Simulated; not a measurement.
# N in place of C at several sites of amorphous carbon (208 atoms)

Aim: make N in place of C at several sites of amorphous carbon (208 atoms), relax each, and compare their energies.

Calculated with an electronic-structure code; Kohn-Sham DFT, PBE, PAW (set soft_2), plane waves.

### 1. The structure

The cell holds 208 atoms: 208 C. Cell: a = 11.642 Å, b = 11.642 Å, c = 11.642 Å, α = 90.0°, β = 90.0°, γ = 90.0°. 208 atoms (208 C) placed at random at 2.63 g/cm³, melted at 6000 K for 10 ps at fixed volume with the Erhart-Albe potential (Erhart and Albe, Phys. Rev. B 71, 035211 (2005)). Quenched from 6000 K to 700 K at 200 K/ps and fixed volume, held 5 ps.

Limits known from the start: The quench rate of 200 K/ps far exceeds what a furnace or splat quench reaches, so expect more defects and frozen-in strain than in a real sample. The starting topology of bonds comes from the classical model, and needn't be the one that DFT or experiment would give. Only the Γ point is sampled, in a cell whose shortest periodic width is 12 Å.

### 2. Single point at the start

A single point comes first, to see the forces before anything moves.

input.yaml

```yaml
crystal:
  lattice:
    - [11.6422, 0.0, 0.0]
    - [0.0, 11.6422, 0.0]
    - [0.0, 0.0, 11.6422]
  atoms:
    - { symbol: C, position: [0.03363, 0.83298, 0.162] }
    - { symbol: C, position: [0.35632, 0.14243, 0.00881] }
    - { symbol: C, position: [0.33911, 0.21688, 0.67737] }
    - { symbol: C, position: [0.93321, 0.08306, 0.2996] }
    - { symbol: C, position: [0.1489, 0.87419, 0.173] }
    - { symbol: C, position: [0.80758, 0.77953, 0.75153] }
    - { symbol: C, position: [0.75794, 0.37604, 0.14225] }
    - { symbol: C, position: [0.85293, 0.34292, 0.40099] }
    - { symbol: C, position: [0.8595, 0.99639, 0.53553] }
    - { symbol: C, position: [0.9565, 0.42123, 0.53722] }
    - { symbol: C, position: [0.65954, 0.04512, 0.9503] }
    - { symbol: C, position: [0.17066, 0.29019, 0.06894] }
    - { symbol: C, position: [0.61387, 0.40298, 0.79852] }
    - { symbol: C, position: [0.39888, 0.8883, 0.43842] }
    - { symbol: C, position: [0.38446, 0.84675, 0.67147] }
    - { symbol: C, position: [0.19163, 0.62596, 0.49154] }
    - { symbol: C, position: [0.0714, 0.82532, 0.44132] }
    - { symbol: C, position: [0.12326, 0.85651, 0.55418] }
    - { symbol: C, position: [0.06647, 0.9211, 0.35668] }
    - { symbol: C, position: [0.40861, 0.42014, 0.74481] }
    - { symbol: C, position: [0.55445, 0.3525, 0.05951] }
    - { symbol: C, position: [0.53145, 0.16903, 0.59879] }
    - { symbol: C, position: [0.5488, 0.51903, 0.38663] }
    - { symbol: C, position: [0.31308, 0.20463, 0.45827] }
    - { symbol: C, position: [0.67336, 0.81773, 0.56922] }
    - { symbol: C, position: [0.58872, 0.63683, 0.40735] }
    - { symbol: C, position: [0.5213, 0.10916, 0.70518] }
    - { symbol: C, position: [0.71789, 0.65423, 0.39481] }
    - { symbol: C, position: [0.12244, 0.81115, 0.76472] }
    - { symbol: C, position: [0.84271, 0.69317, 0.01196] }
    - { symbol: C, position: [0.09691, 0.26364, 0.46854] }
    - { symbol: C, position: [0.90362, 0.97193, 0.79185] }
    [... 170 atom lines left out ...]
    - { symbol: C, position: [0.04969, 0.12415, 0.11388] }
    - { symbol: C, position: [0.30418, 0.02533, 0.82345] }
    - { symbol: C, position: [0.13668, 0.53037, 0.30364] }
    - { symbol: C, position: [0.95393, 0.63967, 0.50828] }
    - { symbol: C, position: [0.47176, 0.55597, 0.87927] }
    - { symbol: C, position: [0.31854, 0.50451, 0.70965] }
kpoints:
  mp_grid: { grid: [1, 1, 1] }
hamiltonian:
  xc: pbe
scf:
  occupations: { method: fermi_dirac, width: 0.025 }
output:
  forces: true
```

Launch:

```bash
$ dft run input.yaml --threads 4 --pin off --max-ram 8192MiB --backend cpu --events-out ev --progress --plain --runs-dir out
```

Numbers of over 12 decimals in the logs are rounded to 6 here.

Log:

```text
[...]
Pseudopotentials: kind: paw
Pseudopotential: C, paw, valence charge 4, recommended cutoff 420 eV (normal), C.paw
[... 5 lines on functional and potentials left out ...]
Crystal: 208 atoms, lattice volume = 1577.993 Å³
Basis set: ecut = 420 eV, 31031 PW (Γ), exchange–correlation on 160×160×160 points (8 copies of the dense FFT grid, shifted against one another)
Bands: 624, of which v1, the nominal top of the filled ones, is band 416 counted from 1 (415 counted from 0)
Symmetry: 1 space group operations
Space group: P1 (ITA 1), of the structure as read, at distance tolerance 1.2e-4 Å
k-points: 1
[... 3 lines on functional and potentials left out ...]
Initial density: superposition of atomic densities (neutral atoms: chi_scale 0, normalization atom), corrected by the library's trained network
Initial wavefunctions: pseudopotential atomic-orbital guess
[...]
SCF iter   1: F=—  HF=-51979.037300 eV  |F-HF|=—  |Δ(HF+E_count)|=         —  Δρ=1.56e-2  dr2=7.18e0  ethr=1.77e-3  ⟨swp⟩=6.0  Hψ=2509  notcnv=0  defer=173
preconditioner: auto → Kerker (q_TF=auto, 2.452 Å⁻¹)  [metal: Δε(μ)=0.017 eV  Ē_g=14.141 eV  σ=0.025 eV  W_gap=0.17  n_scr=388 (ndim 8)  ℏωp=27.0 eV  f_vac=0.004  D(μ)=58.12/eV (n_scr^D=460)]
[...]
SCF iter  10: F=—  HF=-51978.106270 eV  |F-HF|=—  |Δ(HF+E_count)|=   1.14e-7  Δρ=2.59e-6  dr2=2.21e-7  ethr=1.53e-10  ⟨swp⟩=3.0  Hψ=839  notcnv=0  defer=178
SCF iter  11: F=-51978.106270 eV  HF=-51978.106270 eV  |F-HF|=1.18e-8  |Δ(HF+E_count)|=   2.09e-8  Δρ=8.82e-7  dr2=3.20e-8  ethr=1.20e-11  ⟨swp⟩=3.0  Hψ=1419  notcnv=0
SCF 1 converged in 11 iterations: F = -51978.106270 eV  dr2 = 3.20e-8
[...]
SCF converged after 11 iterations
Free energy (F): -51978.106270 eV
Harris-Foulkes:  -51978.106270 eV  (|F-HF|=1.18e-8)
Internal energy: -51977.979786 eV  (E = F + TS)
E sigma→0 (E₀):  -51978.043028 eV
Entropy (-TS):   -0.126483 eV (-0.608 meV/atom)
Fermi energy:    9.046346 eV
--- Per-component energies (eV) ---
[...]
Σ components = -51978.106270   (vs F -51978.106270, Δ=0.00e0)
--- Forces (eV/Å), atoms counted from 1 ---
  atom   1  C     -0.95746009     0.37941453    -1.60749368
  atom   2  C      0.78466867    -0.37194021    -0.28327559
  atom   3  C      1.16072728     1.53428777    -1.84056521
  atom   4  C     -0.93638737    -2.39109917    -0.44675564
[...]
atom 208  C      2.65651860     0.88243596     0.47466926
  max |Σ_I F_I| component: 1.72e-5 eV/Å
```

Run time: 29 s. Hardware: 4 threads of Arm Neoverse V2, shared host; peak memory 2.6 GiB; 1.8 min of CPU time.

The r.m.s. force at the start is 1.6 eV/Å.

### 3. Relaxation

With the cell held, the atoms are moved downhill towards a nearby minimum.

input.yaml

```yaml
crystal:
  lattice:
    - [11.6422, 0.0, 0.0]
    - [0.0, 11.6422, 0.0]
    - [0.0, 0.0, 11.6422]
  atoms:
    [... the 208 atom lines of step 2 ...]
kpoints:
  mp_grid: { grid: [1, 1, 1] }
hamiltonian:
  xc: pbe
scf:
  occupations: { method: fermi_dirac, width: 0.025 }
output:
  forces: true
relax:
  f_tol: 0.05
  max_steps: 120
```

Log:

```text
[...]
Crystal: 208 atoms, lattice volume = 1577.993 Å³
Basis set: ecut = 420 eV, 31031 PW (Γ), exchange–correlation on 160×160×160 points (8 copies of the dense FFT grid, shifted against one another)
Bands: 624, of which v1, the nominal top of the filled ones, is band 416 counted from 1 (415 counted from 0)
Symmetry: 1 space group operations
[...]
k-points: 1
[...]
SCF iter   1: F=—  HF=-51979.037300 eV  |F-HF|=—  |Δ(HF+E_count)|=         —  Δρ=1.56e-2  dr2=7.18e0  ethr=1.77e-3  ⟨swp⟩=6.0  Hψ=2509  notcnv=0  defer=173
[...]
SCF iter   7: F=-51978.106236 eV  HF=-51978.106265 eV  |F-HF|=2.96e-5  |Δ(HF+E_count)|=   1.55e-5  Δρ=3.22e-5  dr2=5.48e-5  ethr=7.51e-9  ⟨swp⟩=3.0  Hψ=1550  notcnv=0
SCF 1 converged in 7 iterations: F = -51978.106236 eV  dr2 = 5.48e-5
[...]
relax step   1: F+E_penalty+E_count = -51978.10623557 eV  Δ(F+E_penalty+E_count) = +0.000e0 eV  max|allowed force component| = 7.035e0 eV/Å  Δτ_max = 0.0000 Å  (7 SCF iters, dr2 threshold 6.25e-5 eV, accepted)
[...]
relax step   2: F+E_penalty+E_count = -51998.91914640 eV  Δ(F+E_penalty+E_count) = -2.081e1 eV  max|allowed force component| = 4.305e0 eV/Å  Δτ_max = 0.1916 Å  (7 SCF iters, dr2 threshold 1.00e-4 eV, accepted)
[...]
relax step   3: F+E_penalty+E_count = -52008.92888965 eV  Δ(F+E_penalty+E_count) = -1.001e1 eV  max|allowed force component| = 1.405e0 eV/Å  Δτ_max = 0.1988 Å  (7 SCF iters, dr2 threshold 1.00e-4 eV, accepted)
relax step   4: F+E_penalty+E_count = -52012.05694932 eV  Δ(F+E_penalty+E_count) = -3.128e0 eV  max|allowed force component| = 1.242e0 eV/Å  Δτ_max = 0.1949 Å  (6 SCF iters, dr2 threshold 1.00e-4 eV, accepted)
relax step   5: F+E_penalty+E_count = -52014.13190231 eV  Δ(F+E_penalty+E_count) = -2.075e0 eV  max|allowed force component| = 1.619e0 eV/Å  Δτ_max = 0.1958 Å  (6 SCF iters, dr2 threshold 1.00e-4 eV, accepted)
relax step   6: F+E_penalty+E_count = -52015.67890013 eV  Δ(F+E_penalty+E_count) = -1.547e0 eV  max|allowed force component| = 2.591e0 eV/Å  Δτ_max = 0.1959 Å  (6 SCF iters, dr2 threshold 1.00e-4 eV, accepted)
relax step   7: F+E_penalty+E_count = -52016.82345911 eV  Δ(F+E_penalty+E_count) = -1.145e0 eV  max|allowed force component| = 2.228e0 eV/Å  Δτ_max = 0.1770 Å  (6 SCF iters, dr2 threshold 1.00e-4 eV, accepted)
relax step   8: F+E_penalty+E_count = -52017.54333941 eV  Δ(F+E_penalty+E_count) = -7.199e-1 eV  max|allowed force component| = 8.449e-1 eV/Å  Δτ_max = 0.1167 Å  (6 SCF iters, dr2 threshold 1.00e-4 eV, accepted)
relax step   9: F+E_penalty+E_count = -52017.94490340 eV  Δ(F+E_penalty+E_count) = -4.016e-1 eV  max|allowed force component| = 1.354e0 eV/Å  Δτ_max = 0.0941 Å  (6 SCF iters, dr2 threshold 1.00e-4 eV, accepted)
relax step  10: F+E_penalty+E_count = -52018.59389087 eV  Δ(F+E_penalty+E_count) = -6.490e-1 eV  max|allowed force component| = 2.272e0 eV/Å  Δτ_max = 0.1542 Å  (6 SCF iters, dr2 threshold 1.00e-4 eV, accepted)
relax step  11: F+E_penalty+E_count = -52019.43494022 eV  Δ(F+E_penalty+E_count) = -8.410e-1 eV  max|allowed force component| = 1.122e0 eV/Å  Δτ_max = 0.1955 Å  (7 SCF iters, dr2 threshold 1.00e-4 eV, accepted)
relax step  12: F+E_penalty+E_count = -52020.06241039 eV  Δ(F+E_penalty+E_count) = -6.275e-1 eV  max|allowed force component| = 1.235e0 eV/Å  Δτ_max = 0.1320 Å  (6 SCF iters, dr2 threshold 1.00e-4 eV, accepted)
relax step  13: F+E_penalty+E_count = -52020.48480828 eV  Δ(F+E_penalty+E_count) = -4.224e-1 eV  max|allowed force component| = 7.052e-1 eV/Å  Δτ_max = 0.1033 Å  (6 SCF iters, dr2 threshold 1.00e-4 eV, accepted)
relax step  14: F+E_penalty+E_count = -52020.72404227 eV  Δ(F+E_penalty+E_count) = -2.392e-1 eV  max|allowed force component| = 4.186e-1 eV/Å  Δτ_max = 0.0812 Å  (6 SCF iters, dr2 threshold 1.00e-4 eV, accepted)
relax step  15: F+E_penalty+E_count = -52020.80631187 eV  Δ(F+E_penalty+E_count) = -8.227e-2 eV  max|allowed force component| = 4.579e-1 eV/Å  Δτ_max = 0.0345 Å  (6 SCF iters, dr2 threshold 5.72e-5 eV, accepted)
relax step  16: F+E_penalty+E_count = -52020.86161309 eV  Δ(F+E_penalty+E_count) = -5.530e-2 eV  max|allowed force component| = 5.199e-1 eV/Å  Δτ_max = 0.0182 Å  (6 SCF iters, dr2 threshold 7.39e-5 eV, accepted)
relax step  17: F+E_penalty+E_count = -52020.91097047 eV  Δ(F+E_penalty+E_count) = -4.936e-2 eV  max|allowed force component| = 5.458e-1 eV/Å  Δτ_max = 0.0302 Å  (6 SCF iters, dr2 threshold 1.00e-4 eV, accepted)
relax step  18: F+E_penalty+E_count = -52020.96224138 eV  Δ(F+E_penalty+E_count) = -5.127e-2 eV  max|allowed force component| = 2.385e-1 eV/Å  Δτ_max = 0.0663 Å  (6 SCF iters, dr2 threshold 1.00e-4 eV, accepted)
relax step  19: F+E_penalty+E_count = -52020.99097050 eV  Δ(F+E_penalty+E_count) = -2.873e-2 eV  max|allowed force component| = 3.191e-1 eV/Å  Δτ_max = 0.0150 Å  (6 SCF iters, dr2 threshold 1.09e-5 eV, accepted)
relax step  20: F+E_penalty+E_count = -52021.08863358 eV  Δ(F+E_penalty+E_count) = -9.766e-2 eV  max|allowed force component| = 7.334e-1 eV/Å  Δτ_max = 0.0882 Å  (7 SCF iters, dr2 threshold 1.94e-5 eV, accepted)
relax step  21: F+E_penalty+E_count = -52021.18882781 eV  Δ(F+E_penalty+E_count) = -1.002e-1 eV  max|allowed force component| = 1.227e0 eV/Å  Δτ_max = 0.1918 Å  (7 SCF iters, dr2 threshold 1.00e-4 eV, accepted)
relax step  22: F+E_penalty+E_count = -52021.31576506 eV  Δ(F+E_penalty+E_count) = -1.269e-1 eV  max|allowed force component| = 9.658e-1 eV/Å  Δτ_max = 0.0566 Å  (7 SCF iters, dr2 threshold 1.00e-4 eV, accepted)
relax step  23: F+E_penalty+E_count = -52021.40533770 eV  Δ(F+E_penalty+E_count) = -8.957e-2 eV  max|allowed force component| = 4.946e-1 eV/Å  Δτ_max = 0.0308 Å  (6 SCF iters, dr2 threshold 1.00e-4 eV, accepted)
relax step  24: F+E_penalty+E_count = -52021.44777907 eV  Δ(F+E_penalty+E_count) = -4.244e-2 eV  max|allowed force component| = 7.934e-1 eV/Å  Δτ_max = 0.0772 Å  (7 SCF iters, dr2 threshold 6.41e-5 eV, accepted)
[...]
relax step  26: F+E_penalty+E_count = -52021.48641677 eV  Δ(F+E_penalty+E_count) = -5.600e-3 eV  max|allowed force component| = 8.910e-2 eV/Å  Δτ_max = 0.0079 Å  (9 SCF iters, accepted)
relax step  27: F+E_penalty+E_count = -52021.49159050 eV  Δ(F+E_penalty+E_count) = -5.174e-3 eV  max|allowed force component| = 9.209e-2 eV/Å  Δτ_max = 0.0126 Å  (10 SCF iters, accepted)
[...]
relax step  30: F+E_penalty+E_count = -52021.16551325 eV  Δ(F+E_penalty+E_count) = +4.510e-1 eV  max|allowed force component| = 4.521e0 eV/Å  Δτ_max = 0.1958 Å  (7 SCF iters, dr2 threshold 1.00e-4 eV, rejected (line search))
relax step  31: F+E_penalty+E_count = -52021.79434186 eV  Δ(F+E_penalty+E_count) = -1.779e-1 eV  max|allowed force component| = 1.012e0 eV/Å  Δτ_max = 0.0839 Å  (10 SCF iters, accepted)
[...]
relax step  33: F+E_penalty+E_count = -52022.40117856 eV  Δ(F+E_penalty+E_count) = -3.537e-1 eV  max|allowed force component| = 9.913e-1 eV/Å  Δτ_max = 0.1462 Å  (6 SCF iters, dr2 threshold 1.00e-4 eV, accepted)
relax step  34: F+E_penalty+E_count = -52022.53192119 eV  Δ(F+E_penalty+E_count) = -1.307e-1 eV  max|allowed force component| = 1.409e0 eV/Å  Δτ_max = 0.1904 Å  (7 SCF iters, dr2 threshold 1.00e-4 eV, accepted)
relax step  35: F+E_penalty+E_count = -52022.69531088 eV  Δ(F+E_penalty+E_count) = -1.634e-1 eV  max|allowed force component| = 5.878e-1 eV/Å  Δτ_max = 0.0974 Å  (6 SCF iters, dr2 threshold 1.00e-4 eV, accepted)
relax step  36: F+E_penalty+E_count = -52022.73615955 eV  Δ(F+E_penalty+E_count) = -4.085e-2 eV  max|allowed force component| = 4.180e-1 eV/Å  Δτ_max = 0.0246 Å  (6 SCF iters, dr2 threshold 6.02e-5 eV, accepted)
relax step  37: F+E_penalty+E_count = -52022.75358767 eV  Δ(F+E_penalty+E_count) = -1.743e-2 eV  max|allowed force component| = 3.824e-1 eV/Å  Δτ_max = 0.0365 Å  (6 SCF iters, dr2 threshold 3.04e-5 eV, accepted)
relax step  38: F+E_penalty+E_count = -52022.76261168 eV  Δ(F+E_penalty+E_count) = -9.024e-3 eV  max|allowed force component| = 2.603e-1 eV/Å  Δτ_max = 0.0131 Å  (4 SCF iters, dr2 threshold 7.40e-5 eV, accepted)
relax step  39: F+E_penalty+E_count = -52022.76531958 eV  Δ(F+E_penalty+E_count) = -2.708e-3 eV  max|allowed force component| = 7.473e-2 eV/Å  Δτ_max = 0.0058 Å  (5 SCF iters, dr2 threshold 3.14e-5 eV, accepted)
relax step  40: F+E_penalty+E_count = -52022.76690007 eV  Δ(F+E_penalty+E_count) = -1.580e-3 eV  max|allowed force component| = 6.436e-2 eV/Å  Δτ_max = 0.0069 Å  (7 SCF iters, accepted)
relax step  41: F+E_penalty+E_count = -52022.76871698 eV  Δ(F+E_penalty+E_count) = -1.817e-3 eV  max|allowed force component| = 5.377e-2 eV/Å  Δτ_max = 0.0183 Å  (8 SCF iters, accepted)
relax step  42: F+E_penalty+E_count = -52022.76953316 eV  Δ(F+E_penalty+E_count) = -8.162e-4 eV  max|allowed force component| = 5.173e-2 eV/Å  Δτ_max = 0.0089 Å  (8 SCF iters, accepted)
relax step  43: F+E_penalty+E_count = -52022.77047847 eV  Δ(F+E_penalty+E_count) = -9.453e-4 eV  max|allowed force component| = 6.533e-2 eV/Å  Δτ_max = 0.0110 Å  (8 SCF iters, accepted)
relax step  44: F+E_penalty+E_count = -52022.77071481 eV  Δ(F+E_penalty+E_count) = -2.363e-4 eV  max|allowed force component| = 4.768e-2 eV/Å  Δτ_max = 0.0041 Å  (5 SCF iters, dr2 threshold 3.95e-6 eV, accepted)
[...]
relax step  45: F+E_penalty+E_count = -52022.77071606 eV  Δ(F+E_penalty+E_count) = -1.252e-6 eV  max|allowed force component| = 4.766e-2 eV/Å  Δτ_max = 0.0000 Å  (4 SCF iters, accepted)
SCF converged after 4 iterations
Free energy (F): -52022.770716 eV
[...]
Internal energy: -52022.717031 eV  (E = F + TS)
E sigma→0 (E₀):  -52022.743873 eV
Entropy (-TS):   -0.053686 eV (-0.258 meV/atom)
Fermi energy:    9.048286 eV
[...]
--- Forces (eV/Å), atoms counted from 1 ---
  atom   1  C     -0.00690758     0.00281339     0.00123447
  atom   2  C      0.01288592     0.01393123     0.00303972
  atom   3  C      0.00442436     0.00005795     0.00032652
  atom   4  C      0.00313060    -0.00073692     0.00040023
  atom   5  C      0.00559016     0.00231164     0.00223801
  atom   6  C      0.00215975    -0.00329800    -0.00078488
  atom   7  C      0.00298158    -0.00777677     0.00308266
  atom   8  C     -0.00063258     0.00159670    -0.00050175
  atom   9  C     -0.00234905    -0.00661048    -0.00369687
  atom  10  C      0.00184428    -0.00133900    -0.00148548
  atom  11  C      0.00170156    -0.00830591     0.00456846
  atom  12  C     -0.00286483    -0.00095592     0.00187304
  atom  13  C     -0.00466859     0.00091083    -0.00067532
  atom  14  C      0.00181782     0.00043177    -0.00043832
[...]
atom 207  C     -0.00100908    -0.00115170    -0.00002463
  atom 208  C      0.00166647    -0.00013423    -0.00055176
  max |Σ_I F_I| component: 3.04e-4 eV/Å
--- Relaxed structure (45 steps of the walk, 44 accepted, 0 SCFs on fresh bases) ---
  F+E_penalty+E_count = -52022.77071606 eV   max|allowed force component| = 4.766e-2 eV/Å
  atoms:
    - { symbol: C, position: [0.0017058, 0.860325, 0.187536] }
    - { symbol: C, position: [0.349438, 0.151200, 0.054128] }
    - { symbol: C, position: [0.345691, 0.215016, 0.665412] }
    - { symbol: C, position: [0.884112, 0.048934, 0.260704] }
[...]
- { symbol: C, position: [0.335916, 0.512223, 0.699062] }
```

Elapsed: 15 min, on 4 threads; peak memory 2.5 GiB.

The relaxation converged after 45 steps, 44.7 eV below its start, with a largest force component of 0.048 eV/Å.

(Continued in part 2 of 2.)

[Logs are printed without paths, hosts, clocks, repeated set-up lines and the standing remarks that a program may print on its own settings, such as how far it seeks lower states.]

[Hosts, paths, dates, database ids (printed as entryN), source tags and the programs' standing remarks are cut or masked in the printed files.]
